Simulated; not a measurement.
# Calculated records

```cif
data_ksr2o2f
_symmetry_space_group_name_H-M 'I4/mmm'
_symmetry_Int_Tables_number 139
_cell_length_a 3.5761
_cell_length_b 3.5761
_cell_length_c 15.4540
_cell_angle_alpha 90.000
_cell_angle_beta 90.000
_cell_angle_gamma 90.000
_cell_volume 197.63
loop_
_atom_site_label
_atom_site_type_symbol
_atom_site_symmetry_multiplicity
_atom_site_Wyckoff_symbol
_atom_site_fract_x
_atom_site_fract_y
_atom_site_fract_z
_atom_site_occupancy
F1 F 2 b 0.50000 0.50000 0.00000 1
K1 K 2 a 0.00000 0.00000 0.00000 1
O1 O 4 e 0.50000 0.50000 0.67301 1
Sr1 Sr 4 e 0.00000 0.00000 0.66869 1
_calc_subject '(SrO)2(KF)1 [001] superlattice, started as rocksalt type: relaxing the cell for a phonon run'
_calc_method 'DFT LDA, scalar-relativistic, plane waves, PAW'
_calc_program 'unnamed code'
_calc_settings_of_one_run 'cutoff 420 eV, 8×8×8 k-mesh, fixed occupations'
_calc_cost '4 runs, 14 s in all on 8 threads of Arm Neoverse V2, shared host (the runs of this entry)'
_calc_notes 'The structure was built from a prototype and need not be the compound’s stable phase. The starting cell was built on a prototype and not taken from a measurement, so the phase need not exist.'
_calc_space_group_after_relaxation_within_0p01_a 'I4/mmm'
_calc_lattice_constant_a '3.576 Å'
_calc_lattice_constant_b '3.576 Å'
_calc_lattice_constant_c '15.454 Å'
_calc_volume_per_atom '16.5 Å³'
_calc_gap_on_the_k_mesh '3.39 eV'
```

[Logs are printed without paths, hosts, clocks, repeated set-up lines and the standing remarks that a program may print on its own settings, such as how far it seeks lower states.]

[Hosts, paths, dates, database ids (printed as entryN), source tags and the programs' standing remarks are cut or masked in the printed files.]
